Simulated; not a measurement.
# 1T-SbSeI bilayer (AA) in a perpendicular field, part 2 of 2

Wanted: the out-of-plane response of the 1T-SbSeI bilayer (AA). A positive field points along +c.

Plane-wave DFT, PBE-D3(BJ), built-in PAW (the session's first sound run).

So far. Step 9 (Response, atoms held): The induced dipole is that of a conductor 11.63 Å thick. Step 10 (With spin-orbit coupling): The gap is 0.96 eV, with the valence edge 5.42 eV and the conduction edge 4.45 eV under the upper vacuum level.

## (12) With spin-orbit coupling, field 0.2 V/Å

This step: plane-wave DFT, PBE, fully relativistic PAW with spin-orbit coupling.

The same in a field along the normal.

The input, input.yaml:

```yaml
crystal:
  lattice:
    - [4.1000626006, 0.0, 0.0]
    - [-2.0500313003, 3.5507583693, 0.0]
    - [0.0, 0.0, 28.2137879383]
  atoms:
    - { symbol: I, position: [0.6666666667, 0.3333333333, 0.3189929697] }
    - { symbol: Sb, position: [0.0, 0.0, 0.3939399921] }
    - { symbol: Se, position: [0.3333333333, 0.6666666667, 0.4468427802] }
    - { symbol: I, position: [0.6666666667, 0.3333333333, 0.5532334949] }
    - { symbol: Sb, position: [0.0, 0.0, 0.6282235122] }
    - { symbol: Se, position: [0.3333333333, 0.6666666667, 0.6810070303] }
kpoints:
  mp_grid: { grid: [12, 12, 1] }
  band_path: { path: [[0, 0, 0], [0.12, 0, 0]], npoints: 24 }
hamiltonian:
  xc: pbe
  pseudopotentials: { kind: paw_fr }
magnetization:
  noncollinear: true
  spin_orbit: true
scf:
  occupations: { method: fermi_dirac, width: 0.02585 }
  convergence: { dr2_threshold: 1.0e-09 }
efield:
  axis: 3
  dipole_correction: true
  ramp_position: 0.97
  ramp_width: 0.06
  amplitude: 0.2
output:
  write_potential: true
  write_density: true
  volumetric_format: npy
```

Started as:

```console
$ dft run input.yaml --threads 4 --pin off --max-ram 6144MiB --backend cpu --events-out ev --progress --plain --runs-dir out
```

The job ended after 93 s (4 threads of Intel Xeon 6975P-C (Granite Rapids), shared host; peak memory 4.2 GiB).

Numbers from this step:

| Property | Result |
| --- | --- |
| gap on the k-mesh | 0.9797 eV |
| dipole along the normal | 0.1871 e·Å |
| gap along the path | 0.9307 eV |
| smallest direct gap along the path | 1.024 eV |
| gap, the smaller of path and mesh | 0.9307 eV |

The dipole is 0.187 e·Å, and the gap 0.931 eV.

## (13) Spin splitting near the zone centre, field 0.2 V/Å

This step: plane-wave DFT, PBE, fully relativistic PAW with spin-orbit coupling; spin splitting near the zone centre.

Numbers from this step:

```
largest split over 2k that stays linear in k : 1.684 eV Å
```

## (14) Varying the input: efield.amplitude = -0.3 and efield.ramp_width = 0.04

This step: plane-wave DFT, PBE-D3(BJ), built-in PAW.

A run with a changed input: it repeats the earlier run at 0.03 V/Å with efield.amplitude from 0.03 to -0.3 and efield.ramp_width from 0.06 to 0.04.

input.yaml, the sections that differ from step 12:

```yaml
kpoints:
  mp_grid: { grid: [12, 12, 1] }
  band_path:
    path: [[0, 0, 0], [0.5, 0, 0], [0.33333333, 0.33333333, 0], [0, 0, 0]]
    npoints: 16
hamiltonian:
  xc: pbe
  dispersion: d3bj
scf:
  occupations: { method: fermi_dirac, width: 0.02585 }
  convergence: { dr2_threshold: 1.0e-10 }
efield:
  axis: 3
  dipole_correction: true
  ramp_position: 0.97
  ramp_width: 0.04
  amplitude: -0.3
# crystal, output: as in step 12
# magnetization: removed
```

It took 14 s on 4 threads; peak memory 1.2 GiB; 55 s of CPU time.

This step gave:

```
gap on the k-mesh                  : 1.161 eV
dipole along the normal            : -0.2798 e·Å
gap along the path                 : 1.161 eV
smallest direct gap along the path : 1.306 eV
gap, the smaller of path and mesh  : 1.161 eV
```

The electronic bands at the labelled points (eV, zero at the Fermi level of the run, which the smearing sets inside the gap):

```csv
point,band 45,band 46,band 47,band 48,band 49,band 50,band 51,band 52
Γ,-1.64,-1.39,-1.39,-0.94,0.56,0.76,1.15,1.15
halfway,-1.91,-1.55,-1.38,-0.91,0.87,1.40,1.80,2.05
M,-2.16,-2.13,-1.78,-1.50,0.95,1.47,1.99,2.08
halfway,-2.33,-2.20,-1.52,-1.21,1.62,1.77,1.97,2.32
K,-2.22,-2.21,-1.67,-1.11,1.74,1.83,2.50,2.53
halfway,-2.26,-1.78,-1.08,-0.77,1.23,1.48,1.94,1.97
Γ,-1.64,-1.39,-1.39,-0.94,0.56,0.76,1.15,1.15
```

```csv
quantity,this run,earlier run,difference
dipole along the normal (e·Å),-0.2798,0.02930,-0.31
gap along the path (eV),1.161,1.217,-0.056
smallest direct gap along the path (eV),1.306,1.427,-0.12
gap on the k-mesh (eV),1.161,1.217,-0.056
```

The applied field differs, and the slope found earlier predicts a dipole of -0.279 e·Å; this run gives -0.280 e·Å, in line with it.

Besides the dipole, what moves beyond 0.01 in its unit (for the dipole 0.5 % and 5e-5 e·Å): smallest direct gap along the path (-0.121 eV), gap on the k-mesh (-0.0563 eV) and gap along the path (-0.0562 eV).

## (15) The same run with other settings: efield.ramp_width = 0.15

Another changed input: it repeats the earlier run at 0.03 V/Å with efield.ramp_width from 0.06 to 0.15.

input.yaml, as its differences from that of step 14:

```diff
@@ -27,4 +27,4 @@
   ramp_position: 0.97
-  ramp_width: 0.04
-  amplitude: -0.3
+  ramp_width: 0.15
+  amplitude: 0.03
 output:
```

The job ended after 14 s (4 threads; peak memory 1.2 GiB).

Numbers from this step:

* gap on the k-mesh: 1.217 eV
* dipole along the normal: 0.02930 e·Å
* gap along the path: 1.217 eV
* smallest direct gap along the path: 1.427 eV
* gap, the smaller of path and mesh: 1.217 eV

The electronic bands at the labelled points (eV, zero at the Fermi level of the run, which the smearing sets inside the gap):

| point | band 45 | band 46 | band 47 | band 48 | band 49 | band 50 | band 51 | band 52 |
| --- | --- | --- | --- | --- | --- | --- | --- | --- |
| Γ | -1.47 | -1.47 | -1.47 | -0.90 | 0.58 | 0.81 | 1.29 | 1.29 |
| halfway | -1.78 | -1.60 | -1.27 | -0.90 | 0.97 | 1.42 | 1.93 | 2.12 |
| M | -2.05 | -2.05 | -1.82 | -1.47 | 1.04 | 1.49 | 2.07 | 2.18 |
| halfway | -2.35 | -2.20 | -1.35 | -1.28 | 1.76 | 1.81 | 2.06 | 2.30 |
| K | -2.23 | -2.18 | -1.58 | -1.11 | 1.84 | 1.91 | 2.54 | 2.54 |
| halfway | -2.13 | -1.80 | -0.92 | -0.82 | 1.39 | 1.51 | 1.95 | 2.07 |
| Γ | -1.47 | -1.47 | -1.47 | -0.90 | 0.58 | 0.81 | 1.29 | 1.29 |

```
                               quantity  this run  earlier run  difference
          dipole along the normal (e·Å)   0.02930      0.02930     -1.3e-6
                gap along the path (eV)     1.217        1.217      2.0e-6
smallest direct gap along the path (eV)     1.427        1.427      1.0e-6
                 gap on the k-mesh (eV)     1.217        1.217      8.5e-7
```

Nothing in the table moves by 0.01 in its unit (for the dipole 0.5 % and 5e-5 e·Å).

## (16) Results

```json
{
 "gap without field": "1.22 eV",
 "ionisation energy, upper face": "5.46 eV",
 "electron affinity, upper face": "4.24 eV",
 "equivalent conductor thickness, atoms held": "11.6 Å",
 "largest split over 2k that stays linear in k at 0 V/Å": "1.93 eV Å",
 "largest split over 2k that stays linear in k at 0.2 V/Å": "1.68 eV Å"
}
```

The induced dipole equals that of a perfect conductor 11.63 Å thick, while the outer atoms lie 10.21 Å apart; an out-of-plane ε follows only once a thickness t is chosen, by 1 − 1/ε = 11.63 Å / t. The gap goes from 1.22 eV to 1.18 eV at -0.25 V/Å. With the field reversed the gap is 1.14 eV at 0.25 V/Å. Semilocal functionals give gaps that are too small, and excitons are not included. The field series itself is without spin-orbit coupling.

[Logs are printed without paths, hosts, clocks, repeated set-up lines and the standing remarks that a program may print on its own settings, such as how far it seeks lower states.]

[Hosts, paths, dates, database ids (printed as entryN), source tags and the programs' standing remarks are cut or masked in the printed files.]

[Maps of the electrostatic potential energy from the program leave out the sawtooth potential of an applied field or a dipole correction, so their vacuum need not be flat; planar profiles and work functions include it.]
